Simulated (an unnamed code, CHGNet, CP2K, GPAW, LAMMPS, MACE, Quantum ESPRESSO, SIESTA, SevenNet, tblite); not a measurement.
# Quantum ESPRESSO runs on glassy 77Na2O-23TiO2 (mol %) (66 atoms), part 2 of 2

Aim: run glassy 77Na2O-23TiO2 (mol %) (66 atoms) in Quantum ESPRESSO and see how near its forces come to a plane-wave reference.

Program: Quantum ESPRESSO 7.5; the method stands at each step. Banners, paths, timers and routine set-up lines are dropped from the logs unmarked, and long logs keep their key lines alone; longer cuts are marked.

So far. Step 2 (PBE, sssp-1.3.0-efficiency, 60/480 Ry): Forces lie 3.4 % from the reference's. Step 3 (PBE+D3(BJ), sssp-1.3.0-efficiency, 60/480 Ry): Against the first run (3.4 %), the force difference from the reference is 3.5 %; the model has changed, so this is no error of the program alone.

## 4. PBE, gbrv-1.5, 40/200 Ry

Method: Kohn-Sham DFT, PBE, GBRV 1.5 ultrasoft pseudopotentials, plane waves.

The pseudopotential files are exchanged too: ./pseudo now holds the set gbrv-pbe-1.5.

File pw.in:

```
&control
  calculation = 'scf'
  pseudo_dir = './pseudo'
  outdir = './tmp'
  disk_io = 'none'
  tprnfor = .true.
  tstress = .true.
/
&system
  ibrav = 0
  nat = 66
  ntyp = 3
  ecutwfc = 40
  ecutrho = 200
  nosym = .true.
  occupations = 'smearing'
  smearing = 'fd'
  degauss = 0.003675
/
&electrons
  conv_thr = 3.3e-07
  electron_maxstep = 100
  mixing_beta = 0.4
  mixing_mode = 'plain'
  diagonalization = 'david'
/
ATOMIC_SPECIES
Na 22.990 Na.upf
Ti 47.867 Ti.upf
O 15.999 O.upf
CELL_PARAMETERS angstrom
9.22896 0.00000 0.00000
0.00000 9.22896 0.00000
0.00000 0.00000 9.22896
ATOMIC_POSITIONS crystal
[... 66 atom lines left out: the same atoms as in the first run ...]
K_POINTS gamma
```

Started as:

```sh
> OMP_NUM_THREADS=1 mpirun -np 2 pw.x -in pw.in > output.txt
```

The log of the run:

```text
[banner, memory and clock lines left out]
Program PWSCF
     gamma-point specific algorithms are used
     bravais-lattice index     =            0
     lattice parameter (alat)  =      17.4402  a.u.
     unit-cell volume          =    5304.6275 (a.u.)^3
[... lines left out ...]
     number of k points=     1  Fermi-Dirac smearing, width (Ry)=  0.0037
[... lines left out ...]
     total energy              =   -4709.95898264 Ry
[... lines left out ...]
     total energy              =   -4713.41864562 Ry
[... lines left out ...]
     total energy              =   -4713.55101728 Ry
[... lines left out ...]
     total energy              =   -4713.58150858 Ry
[... lines left out ...]
     total energy              =   -4713.58151018 Ry
[... lines left out ...]
     the Fermi energy is     7.1552 ev
!    total energy              =   -4713.58151048 Ry
[... lines left out ...]
     internal energy E=F+TS    =   -4713.58151048 Ry
     The total energy is F=E-TS. E is the sum of the following terms:
     one-electron contribution =   -2726.94087958 Ry
     hartree contribution      =    1574.61380380 Ry
     xc contribution           =    -780.43695314 Ry
     ewald contribution        =   -2780.81748156 Ry
     convergence has been achieved in  12 iterations
     negative rho (up, down):  6.230E-03 0.000E+00
     Forces acting on atoms (cartesian axes, Ry/au):
     atom    1 type  1   force =     0.00249822    0.02444255   -0.00018889
     atom    2 type  1   force =    -0.03371315    0.01183968   -0.00979700
     atom    3 type  1   force =    -0.01694126   -0.01507646   -0.03131471
[...]
atom   65 type  3   force =     0.03408716   -0.02210998    0.01648332
     atom   66 type  3   force =    -0.03110468    0.04223006   -0.01908041
     Total force =     0.384491     Total SCF correction =     0.001294
     Computing stress (Cartesian axis) and pressure
     negative rho (up, down):  6.230E-03 0.000E+00
          total   stress  (Ry/bohr**3)                   (kbar)     P=       80.57
   0.00056265  -0.00002937   0.00001129           82.77       -4.32        1.66
  -0.00002937   0.00043963  -0.00003754           -4.32       64.67       -5.52
   0.00001129  -0.00003754   0.00064073            1.66       -5.52       94.26
     Message from routine punch:
     Nothing written, as per user request (disk_io='none')
```

Hardware: 2 MPI ranks of Arm Neoverse V1, shared host.

Compared with the plane-wave run:

```yaml
r_m_s_force_component: 0.7025 eV/Å
r_m_s_difference_of_force_components: 19.1 meV/Å
longest_difference_of_force_vectors: 76.19 meV/Å
force_difference_over_r_m_s_force: 2.734 %
slope_of_forces_against_the_reference_s: 1.005
correlation_of_force_components: 0.9996
spacing_of_highest_filled_and_lowest_empty_level: 2.313 eV
gap_difference: 0.0112 eV
pressure: 8.057 GPa
pressure_difference: 0.7324 GPa
```

Against the first run (3.4 %), the force difference from the reference is 2.7 %.

## 5. Another try, on a changed input

The pseudopotential files are exchanged too: ./pseudo now holds the set sssp-pbe-1.3.0-efficiency.

Changes to pw.in since step 4:

```diff
@@ -10,6 +10,6 @@
   ibrav = 0
-  nat = 66
+  nat = 67
   ntyp = 3
-  ecutwfc = 40
-  ecutrho = 200
+  ecutwfc = 60
+  ecutrho = 480
   nosym = .true.
@@ -21,3 +21,3 @@
   conv_thr = 3.3e-07
-  electron_maxstep = 100
+  electron_maxstep = 50
   mixing_beta = 0.4
```

The log of the run:

```text
Program PWSCF
 %%%%%%%%%%%%%%%%%%%%%%%%%%%%%%%%%%%%%%%%%%%%%%%%%%%%%%%%%%%%%%%%%%%%%%%%%%%%%%
     Error in routine read_cards (67):
     wrong number of columns in ATOMIC_POSITIONS
 %%%%%%%%%%%%%%%%%%%%%%%%%%%%%%%%%%%%%%%%%%%%%%%%%%%%%%%%%%%%%%%%%%%%%%%%%%%%%%
```

The program stopped at the start. The fault in the input: a wrong count of atoms (nat = 66 written as nat = 67).

## 6. All runs compared

Differences are against the plane-wave reference, forces as r.m.s. over components; share is that over the reference's r.m.s. force, slope the least-squares factor from reference forces to these. Total energies of different programs have different zeros and aren't compared.

| run | Δ force, r.m.s. (meV/Å) | share (%) | slope | Δ pressure (GPa) | Δ gap (eV) | cores | CPU time | memory (GiB) |
| --- | --- | --- | --- | --- | --- | --- | --- | --- |
| reference | - | - | - | - | - | 4 | 39 s | 1.1 |
| QE PBE, sssp-1.3.0-efficiency, 60/480 Ry | 23.6 | 3.37 | 0.991 | 0.37 | -0.0012 | 2 | - | - |
| QE PBE+D3(BJ), sssp-1.3.0-efficiency, 60/480 Ry | 24.5 | 3.51 | 0.990 | -3.20 | -0.0012 | 2 | - | - |
| QE PBE, gbrv-1.5, 40/200 Ry | 19.1 | 2.73 | 1.005 | 0.732 | 0.0112 | 2 | - | - |

CPU time is summed over cores on a shared host, where runs went side by side, so it is rough. Memory under MPI is the largest rank's times the ranks.

## 7. Results

```yaml
nearest_in_forces: QE PBE, gbrv-1.5, 40/200 Ry, 2.7 %
```

PBE on plane waves or a grid with other potentials, cutoffs or grids differs from the reference by 2.7 % (QE PBE, gbrv-1.5, 40/200 Ry) to 3.4 % (QE PBE, sssp-1.3.0-efficiency, 60/480 Ry) of the r.m.s. force; this holds the reference's own error, so differences of a few per cent don't tell which side is nearer the exact PBE result (QE's 60 Ry are 816 eV, against the reference's 420 eV). Rows with another functional or a dispersion term differ by 3.5 % (QE PBE+D3(BJ), sssp-1.3.0-efficiency, 60/480 Ry), which mixes the change of model with differences of basis and potentials. PBE gaps agree with the reference's 2.30 eV within 0.012 eV. The quench rate of 10 K/ps is many orders above laboratory rates, so the cell is likely richer in defects and strain than a real sample. The network of bonds at the start is that of the classical potential that made the cell, and needn't be the one that DFT or experiment would give. The electronic-structure runs sample only Γ, in a cell whose shortest periodic width is 9 Å.

[Also dropped from logs without a mark: logging warnings of Python, and SIESTA's first energy breakdown and zero terms.]

[Logs are printed without paths, hosts, clocks, repeated set-up lines and the standing remarks that a program may print on its own settings, such as how far it seeks lower states.]

[Hosts, paths, dates, database ids (printed as entryN), source tags and the programs' standing remarks are cut or masked in the printed files.]
